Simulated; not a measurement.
# TeMoS (2H monolayer): band gap by G0W0 on PBE, part 2 of 2

How far does one-shot GW move the PBE gap of TeMoS (2H monolayer)?

PBE, then G0W0 on it, plane waves, PAW. Known limits of the many-body steps: finite bands, screening cutoff and k mesh; no spin-orbit coupling in G0W0; screening cutoff under 40 eV in some runs.

So far. Step 2 (Relaxation): The program's warnings for this run: xc potential rough in thin density. Step 3 (The PBE band structure): Over mesh and path the gap is 1.165 eV, from k = Γ to k = (0.200, 0.200, 0.000). The least direct gap found is 1.513 eV, at k = (0.333, 0.333, 0.000). On the 6×6×1 mesh alone the same run gives 1.193 eV, so that mesh misses an edge of PBE: 1.193 − 1.165 = +0.028 eV.

**4. One-shot GW**

G0W0 replaces the xc potential by a self-energy built once from the orbitals of the start. Levels are corrected in the window of bands that the input names, at points of the mesh.

This step: G0W0 on PBE, plane waves, PAW; PAW set soft_1.

Input file input.yaml:

```yaml
crystal:
  lattice:
    - [3.3267677371, 0.0, 0.0]
    - [-1.6633838686, 2.8810653728, 0.0]
    - [0.0, 0.0, 30.0]
  atoms:
    - { symbol: Mo, position: [0.3333333333, 0.6666666667, 0.5072025434] }
    - { symbol: S, position: [0.6666666667, 0.3333333333, 0.5565121321] }
    - { symbol: Te, position: [0.6666666667, 0.3333333333, 0.4434878679] }
  periodic: [true, true, false]
kpoints:
  mp_grid: { grid: [6, 6, 1] }
hamiltonian:
  xc: pbe
  pseudopotentials: { kind: paw, paw: { folder: soft_1 } }
scf:
  occupations: { method: fixed }
  convergence: { dr2_threshold: 1.0e-10 }
gw:
  n_empty_bands: 342
  ecut_chi: 65.0
  qp_bands: [v2, c2]
  qp_kpoints: band_edges
  screening: { model: contour_deformation }
```

Started as:

```console
> dft run input.yaml --threads 8 --pin off --max-ram 17510MiB --backend cpu --events-out ev --progress --plain --runs-dir out
```

Numbers of over 12 decimals in the logs are rounded to 6 here.

The program printed:

```text
[...]
Crystal: 3 atoms, lattice volume = 287.539 Å³
Basis set: ecut = 420 eV, 5705 PW (Γ)
Bands: 22, of which v1, the nominal top of the filled ones, is band 18 counted from 1 (17 counted from 0)
Symmetry: 6 space group operations
[...]
k-points: 7 of 36 (time reversal used)
[...]
SCF iter   1: F=—  HF=-12840.834039 eV  |F-HF|=—  |Δ(HF+E_count)|=         —  Δρ=3.16e-2  dr2=5.44e0  ethr=3.10e-3  ⟨swp⟩=7.9  Hψ=953  notcnv=0  defer=13
[...]
SCF iter  15: F=-12839.687146 eV  HF=-12839.687146 eV  |F-HF|=7.28e-11  |Δ(HF+E_count)|=  9.09e-12  Δρ=4.62e-8  dr2=5.00e-11  ethr=1.00e-12  ⟨swp⟩=2.3  Hψ=424  notcnv=0
SCF 1 converged in 15 iterations: F = -12839.687146 eV  dr2 = 5.00e-11
[...]
G₀W₀ screening: q 1/7
[... further progress lines ...]
SCF converged after 15 iterations
Free energy (F): -12839.687146 eV
[...]
Internal energy: -12839.687146 eV  (E = F + TS)
E sigma→0 (E₀):  -12839.687146 eV
Fermi energy:    -5.164679 eV
[...]
--- Band table (eV; the first three rows and the last of 7) ---
  k-point 0: bands = [... 14 lower, -7.7578, -6.0836, -6.0836, -5.1647, -2.5540, -2.5540, -1.4219, -1.4219]
  k-point 1: bands = [... 14 lower, -7.6784, -6.6322, -6.2974, -5.3848, -3.2155, -2.7007, -2.5836, -1.6841]
  k-point 2: bands = [... 14 lower, -7.9678, -7.1847, -6.0794, -5.9944, -3.7671, -3.2640, -2.1285, -1.4128]
  k-point 6: bands = [... 14 lower, -8.5796, -8.3229, -7.2639, -5.4848, -3.9718, -3.0125, -2.2486, -0.8915]
--- G₀W₀: contour deformation, 7 samples at zero and on the imaginary axis and 1 off it, 36 q-points, 342 empty bands' worth ---
  eigenvalues of the whole cell's RPA ε∞ on this k-mesh (on a slab, of 1 + 4πα/V) = 1.1844, 4.8366, 4.8366; static W/v taken at q = 0 is 0.417817
  gw.qp_kpoints: band_edges: 7 of 7 stored k-points solved, in 1 pass; an edge of the gap read off the rows below is read off those points alone
    ik  band        ε_KS         Σx   Σc(E_QP)       V_xc       Z   E_QP_lin       E_QP  E_QP is
     0    17     -6.0836   -19.9424     1.0259   -19.0679  0.7037    -5.9329    -5.9322  root
     0    18     -5.1647   -17.9824     0.9159   -17.0683  0.7044    -5.1629    -5.1629  root
     0    19     -2.5540   -13.8099    -3.9096   -18.3860  0.6938    -1.8671    -1.8876  root
     0    20     -2.5540   -13.8099    -3.9096   -18.3860  0.6938    -1.8671    -1.8876  root
     1    17     -6.2974   -19.5547     1.1751   -18.4769  0.7001    -6.2006    -6.2002  root
     1    18     -5.3848   -18.4997     1.1603   -17.3466  0.7021    -5.3776    -5.3776  root
     1    19     -3.2155   -12.8740    -3.5925   -17.0455  0.7178    -2.6212    -2.6364  root
     1    20     -2.7007   -13.4884    -4.0626   -18.2193  0.7007    -2.0121    -2.0324  root
     2    17     -6.0794   -18.3270     1.4150   -16.8942  0.6920    -6.0973    -6.0972  root
     2    18     -5.9944   -18.5960     1.2316   -17.3371  0.7138    -6.0217    -6.0217  root
     2    19     -3.7671   -13.6740    -3.6997   -18.0127  0.7098    -3.1120    -3.1281  root
     2    20     -3.2640   -14.8696    -3.7806   -19.3327  0.6994    -2.5600    -2.5815  root
     3    17     -5.9200   -17.6829     1.2887   -16.3130  0.7030    -6.0013    -6.0011  root
     3    18     -5.6930   -17.5518     1.2747   -16.1372  0.7270    -5.8335    -5.8329  root
     3    19     -3.4322   -16.3212    -4.1039   -21.2269  0.6898    -2.6002    -2.6304  root
     3    20     -3.3412   -14.2229    -4.1527   -19.0407  0.6930    -2.6522    -2.6761  root
     4    17     -6.7424   -17.7882     1.6146   -16.0183  0.7062    -6.8980    -6.8976  root
     4    18     -5.6080   -18.8134     1.2387   -17.5870  0.7042    -5.5956    -5.5956  root
     4    19     -3.9667   -13.5191    -3.3830   -17.5165  0.7182    -3.3392    -3.3523  root
     4    20     -3.2053   -14.3377    -3.9784   -18.9874  0.6989    -2.5116    -2.5340  root
     5    17     -7.0379   -18.1899     2.1936   -15.7935  0.6952    -7.2423    -7.2407  root
     5    18     -5.6242   -18.3846     0.8753   -17.5502  0.7055    -5.5834    -5.5833  root
     5    19     -3.7120   -14.3517    -3.6682   -18.6751  0.7040    -3.0395    -3.0570  root
     5    20     -3.1306   -15.6237    -4.2750   -20.6487  0.6859    -2.3501    -2.3805  root
     6    17     -7.2639   -18.9567     2.3264   -16.4870  0.6907    -7.4071    -7.4071  root
     6    18     -5.4848   -18.3487     0.4605   -17.9959  0.7058    -5.3774    -5.3771  root
     6    19     -3.9718   -15.6444    -3.6681   -20.0433  0.6977    -3.2203    -3.2411  root
     6    20     -3.0125   -13.4175    -3.8933   -17.9715  0.7081    -2.3321    -2.3518  root
```

Wall time 2.5 min (8 threads of Arm Neoverse N1, shared host); peak memory 4.6 GiB.

Numbers from this step:

* bands summed: 360
* plane waves in the screening matrix: 327
* q-points in the mesh: 36
* G0W0 gap over the corrected points: 1.811 eV
* k of the valence top: 0, 0, 0
* k of the conduction bottom: 0.1667, 0.1667, 0
* starting gap on the mesh: 1.193 eV
* Z at the valence top: 0.7044
* Z at the conduction bottom: 0.7182
* least direct G0W0 gap over the corrected points: 2.136 eV

Over all 7 irreducible mesh points the G0W0 gap is 1.811 eV, from k = Γ to k = (0.167, 0.167, 0.000). The PBE gap of this run on the mesh is 1.193 eV. Other states bound it: the two that bound the G0W0 gap lie 1.198 eV apart in PBE, so state for state the correction is 1.811 − 1.198 = +0.613 eV, while gap against gap it is 1.811 − 1.193 = +0.618 eV.

Labels follow the order of the start: v1 is the top filled band, c1 the lowest empty one; levels that stay degenerate share a row, the window can cut a multiplet, doubted levels are not marked in this list, bands outside the window were not corrected, and the list may be a part of the corrected levels. The levels before and after the correction (eV, zero at the valence-band top of each column):

|  | conduction bottom | valence top |
| --- | --- | --- |
| Kohn-Sham | 1.19 | 0.00 |
| G0W0 | 1.81 | 0.00 |

|  | level | occupation | energy (eV) |
| --- | --- | --- | --- |
| Kohn-Sham | Γ v2 | 2 | -0.919 |
| Kohn-Sham | Γ v1 | 2 | 0.000 |
| Kohn-Sham | Γ c1-c2 | 0 | 2.611 |
| Kohn-Sham | (0.167 0.167 0) v2 | 2 | -1.578 |
| Kohn-Sham | (0.167 0.167 0) v1 | 2 | -0.443 |
| Kohn-Sham | (0.167 0.167 0) c1 | 0 | 1.198 |
| Kohn-Sham | (0.167 0.167 0) c2 | 0 | 1.959 |
| G0W0 | Γ v2 | 2 | -0.769 |
| G0W0 | Γ v1 | 2 | 0.000 |
| G0W0 | Γ c1-c2 | 0 | 3.275 |
| G0W0 | (0.167 0.167 0) v2 | 2 | -1.735 |
| G0W0 | (0.167 0.167 0) v1 | 2 | -0.433 |
| G0W0 | (0.167 0.167 0) c1 | 0 | 1.811 |
| G0W0 | (0.167 0.167 0) c2 | 0 | 2.629 |

The parts of the quasiparticle energy for the two states that bound the G0W0 gap, in eV on the run's own scale (QP = start + Σx + Σc − Vxc, with Σc at the quasiparticle energy):

| edge | k | band | start | Σx | Σc | Vxc | Z | QP |
| --- | --- | --- | --- | --- | --- | --- | --- | --- |
| valence top | Γ | 18 | −5.165 | −17.982 | 0.916 | −17.068 | 0.704 | −5.163 |
| conduction bottom | (0.167, 0.167, 0.000) | 19 | −3.967 | −13.519 | −3.383 | −17.517 | 0.718 | −3.352 |

**5. Spin-orbit coupling in PBE**

This run has two-component orbitals with spin-orbit coupling.

This step: DFT, PBE with spin-orbit coupling, plane waves, PAW; PAW set soft_1.

Input file input.yaml:

```yaml
crystal:
  lattice:
    - [3.3267677371, 0.0, 0.0]
    - [-1.6633838686, 2.8810653728, 0.0]
    - [0.0, 0.0, 30.0]
  atoms:
    - { symbol: Mo, position: [0.3333333333, 0.6666666667, 0.5072025434] }
    - { symbol: S, position: [0.6666666667, 0.3333333333, 0.5565121321] }
    - { symbol: Te, position: [0.6666666667, 0.3333333333, 0.4434878679] }
  periodic: [true, true, false]
kpoints:
  mp_grid: { grid: [6, 6, 1] }
  band_path:
    path:
      - [0.0, 0.0, 0.0]
      - [0.5, 0.0, 0.0]
      - [0.3333333333, 0.3333333333, 0.0]
      - [0.2, 0.2, 0.0]
    npoints: 1
hamiltonian:
  xc: pbe
  pseudopotentials: { kind: paw_fr, paw: { folder: soft_1 } }
scf:
  occupations: { method: fermi_dirac, width: 0.02 }
  n_extra_bands: 10
magnetization:
  noncollinear: true
  spin_orbit: true
output:
  eigenvalues: true
  forces: true
  stress: true
```

The program printed:

```text
[...]
non-collinear run that drives no moment, with spin-orbit: no starting moment large enough to seed its density (crystal.atoms[].spin), no starting occupations that ask for one, no magnetisation constraint and no magnetic field, so the semilocal B_xc is pinned to zero
Crystal: 3 atoms, lattice volume = 287.539 Å³
Basis set: ecut = 420 eV, 5705 PW (Γ), exchange–correlation on 48×48×432 points (8 copies of the dense FFT grid, shifted against one another)
Bands: 46, of which v1, the nominal top of the filled ones, is band 36 counted from 1 (35 counted from 0)
Symmetry: 6 space group operations + 6 with time reversal
[...]
k-points: 7 of 36 (time reversal used)
Projection manifold: j_resolved (fully-relativistic pseudo-atomic orbitals)
[...]
SCF iter   1: F=—  HF=-12844.718643 eV  |F-HF|=—  |Δ(HF+E_count)|=         —  Δρ=3.17e-2  dr2=5.45e0  dr2_m=0.00e0 (ungated)  ethr=3.10e-3  |M|=0.00e0 ∫|m|=0.00e0 μB  |m|>n=0.0e0 m-floor=0.0e0 τ_xc=0.0e0  β_m=0.30  ⟨swp⟩=20.1  Hψ=2793  notcnv=0
[...]
spin=Noncollinear: Resta preconditioning applied to the charge; magnetization (m_x, m_y, m_z) channels mix plain (no charge-response kernel on spin).
SCF iter   2: F=—  HF=-12843.771046 eV  |F-HF|=—  |Δ(HF+E_count)|=   9.48e-1  Δρ=1.26e-2  dr2=1.11e0  dr2_m=0.00e0 (ungated)  ethr=3.10e-3  |M|=0.00e0 ∫|m|=0.00e0 μB  |m|>n=0.0e0 m-floor=0.0e0 τ_xc=0.0e0  β_m=0.30  ⟨swp⟩=4.6  Hψ=851  notcnv=0  defer=22
[...]
SCF iter  11: F=-12843.568562 eV  HF=-12843.568562 eV  |F-HF|=9.34e-9  |Δ(HF+E_count)|=   2.06e-8  Δρ=1.55e-6  dr2=1.22e-8  dr2_m=0.00e0 (ungated)  ethr=2.78e-10  |M|=0.00e0 ∫|m|=0.00e0 μB  |m|>n=0.0e0 m-floor=0.0e0 τ_xc=0.0e0  ⟨swp⟩=23.1  Hψ=2101  notcnv=0
SCF 1 converged in 11 iterations: F = -12843.568562 eV  dr2 = 1.22e-8
[...]
SCF converged after 11 iterations
Magnetization: |M| = 0.0000 μB,  M = (+0.0000, +0.0000, +0.0000) μB
Absolute magnetization: 0.0000 μB (∫|m|)
  site 0: m = (+0.0000, +0.0000, +0.0000) μB, |m| = 0.0000 μB  (R = 1.00 Å)
  site 1: m = (+0.0000, +0.0000, +0.0000) μB, |m| = 0.0000 μB  (R = 1.00 Å)
  site 2: m = (+0.0000, +0.0000, +0.0000) μB, |m| = 0.0000 μB  (R = 1.12 Å)
Free energy (F): -12843.568562 eV
[...]
Internal energy: -12843.568562 eV  (E = F + TS)
E sigma→0 (E₀):  -12843.568562 eV
Fermi energy:    -4.583938 eV
[...]
--- Forces (eV/Å), atoms counted from 1 ---
  atom   1  Mo     0.00000000    -0.00000000     0.03061494
  atom   2  S      0.00000000     0.00000000     0.10768199
  atom   3  Te    -0.00000000     0.00000000    -0.13830338
  max |Σ_I F_I| component: 6.44e-6 eV/Å
--- 2D stress c σ (N/m, compression-positive) ---
        1.912014       0.000000       0.000000
        0.000000       1.912014       0.000000
        0.000000       0.000000       0.000000
  P = ½ c Tr σ = 1.9120 N/m
--- Band table (eV; the first three rows and the last of 7) ---
  k-point 0: bands = [... 32 lower, -6.0092, -6.0092, -5.1544, -5.1544, -2.5757 (-2.5757°), -2.5757 (-2.5757°), -2.5287 (-2.5287°), -2.5287 (-2.5287°), ... 6 higher]
  k-point 1: bands = [... 32 lower, -6.2911, -6.2365, -5.3982, -5.3591, -3.2470, -3.2330, -2.7375, -2.6842, ... 6 higher]
  k-point 2: bands = [... 32 lower, -6.0984, -6.0711, -5.9734, -5.9519, -3.7807, -3.7359, -3.2635, -3.2554, ... 6 higher]
  k-point 6: bands = [... 32 lower, -7.2649, -7.2482, -5.5667, -5.3818, -3.9804, -3.9533, -3.0049, -2.9995, ... 6 higher]
  ° read free of the cell's end (the report's vacuum.weakly_bound_levels)
```

Run time: 11 s. Hardware: 8 threads; peak memory 1.6 GiB; 81 s of CPU time.

This step gave:

```yaml
gap: 1.151 eV
valence_top_at: Γ
conduction_bottom_at: k = (0.200, 0.200, 0.000)
least_direct_gap: 1.401 eV
cell_height: 30 Å
thickness_between_outer_atoms: 3.391 Å
ionisation_potential_top_face: 5.904 eV
electron_affinity_top_face: 4.753 eV
```

Over mesh and listed points the gap is 1.151 eV, from k = Γ to k = (0.200, 0.200, 0.000). The least direct gap found is 1.401 eV, at k = (0.333, 0.333, 0.000). On the 6×6×1 mesh alone the same run gives 1.170 eV, so that mesh misses an edge of PBE+SOC: 1.170 − 1.151 = +0.019 eV. PBE+SOC against PBE: 1.151 − 1.165 = −0.014 eV, with the same mesh, set of files (read in its fully relativistic form for the spin-orbit run) and cutoff, and both edges at the same k points. The spin-orbit run sees mesh and listed points alone, so its gap is an upper bound: the coupling can move an edge off these points, the more so as this crystal has no centre of inversion, and the change over the zone, its sign included where it is small, is not known.

**6. Side by side**

Each gap is the least one over the points named; times are wall times on shared hosts, not benchmarks. A G0W0 time includes the run's own self-consistent start. Runs with listed points see these and the mesh alone, so an edge that moves elsewhere is missed. Rows marked * are further runs, not shown as steps, whose inputs differ from the G0W0 step on the same start in the columns given; solver thresholds can differ too.

| level | mesh | files, cutoff | bands summed, screening | points | gap (eV) | valence top | conduction bottom | least direct gap (eV) | time |
| --- | --- | --- | --- | --- | --- | --- | --- | --- | --- |
| PBE | 6×6×1 | soft_1 PAW, 420 eV | - | mesh and path | 1.165 | Γ | (0.200, 0.200, 0.000) | 1.513 | 4.5 s |
| PBE+SOC | 6×6×1 | soft_1 PAW, 420 eV | - | mesh and listed points | 1.151 | Γ | (0.200, 0.200, 0.000) | 1.401 | 11 s |
| G0W0@PBE* | 6×6×1 | soft_1 PAW, 420 eV | 159, 36 eV | all 7 irreducible mesh points | 1.814 | Γ | (0.167, 0.167, 0.000) | 2.139 | 34 s |
| G0W0@PBE | 6×6×1 | soft_1 PAW, 420 eV | 360, 65 eV | all 7 irreducible mesh points | 1.811 | Γ | (0.167, 0.167, 0.000) | 2.136 | 2.5 min |

**7. Outcome**

```yaml
pbe_gap_over_mesh_and_path: 1.165 eV, from k = Γ to k = (0.200, 0.200, 0.000)
g0w0_pbe_gap_over_all_7_irreducible_mesh_points: 1.811 eV, from k = Γ to k = (0.167, 0.167, 0.000)
pbe_soc_gap_over_mesh_and_listed_points: 1.151 eV
gw_settings: 6×6×1 mesh, 342 empty bands, screening to 65 eV, PAW set soft_1 files
known_limits: finite bands, screening cutoff and k mesh; no spin-orbit coupling in G0W0; screening cutoff under 40 eV in some runs
```

Over all 7 irreducible mesh points the G0W0 gap is 1.811 eV, from k = Γ to k = (0.167, 0.167, 0.000). The PBE gap of this run on the mesh is 1.193 eV. Other states bound it: the two that bound the G0W0 gap lie 1.198 eV apart in PBE, so state for state the correction is 1.811 − 1.198 = +0.613 eV, while gap against gap it is 1.811 − 1.193 = +0.618 eV. The valence state moves by −5.163 − (−5.165) = +0.002 eV and the conduction state by −3.352 − (−3.967) = +0.615 eV, on the run's own scale; with 159 bands the edge states move by +0.297 and +0.913 eV, so the split between the edges depends on the bands and cutoff. Over mesh and path, PBE puts the conduction bottom at k = (0.200, 0.200, 0.000), where no G0W0 correction was computed. The G0W0 gap over the whole zone is therefore not known from this run; at its settings it can only be equal to or under the 1.811 eV found, and no correction is carried over from another point. For the start itself the gap is 1.165 eV over mesh and path and 1.193 eV on the mesh of the G0W0 run. From 159 bands and 36 eV to 360 bands and 65 eV the gap moves by 1.811 − 1.814 = −0.003 eV; bands and screening cutoff rise together, so their parts are not told apart. Two runs can't test a law of convergence, so the limit is not known. PBE+SOC against PBE: 1.151 − 1.165 = −0.014 eV, with the same mesh, set of files (read in its fully relativistic form for the spin-orbit run) and cutoff, and both edges at the same k points. The spin-orbit run sees mesh and listed points alone, so its gap is an upper bound: the coupling can move an edge off these points, the more so as this crystal has no centre of inversion, and the change over the zone, its sign included where it is small, is not known. What spin-orbit coupling does to the G0W0 levels was not computed, so no sum with the G0W0 gap is formed. The G0W0 runs are scalar-relativistic. No pair of G0W0 runs that differ in the mesh alone is shown (6×6×1 is a supercell whose nearest images lie 20 Å apart), so the error from the mesh is not known here. G0W0 is shown with one set of atomic data (soft_1 PAW), so the error from the files is not known here. A screening cutoff under 40 eV is crude: G0W0@PBE with 159 bands at 36 eV.

[Paths, hosts, dates, memory and timing lines, banners, echoed tables and standing remarks are left out of the program output.]

[Logs are printed without paths, hosts, clocks, repeated set-up lines and the standing remarks that a program may print on its own settings, such as how far it seeks lower states.]

[Runs of the session that timed out or met a known fault of the program may be left out.]

[Cells called generated may have been cut or substituted from an entry of the Crystallography Open Database or the Materials Project.]

[Hosts, paths, dates, database ids (printed as entryN), source tags and the programs' standing remarks are cut or masked in the printed files.]
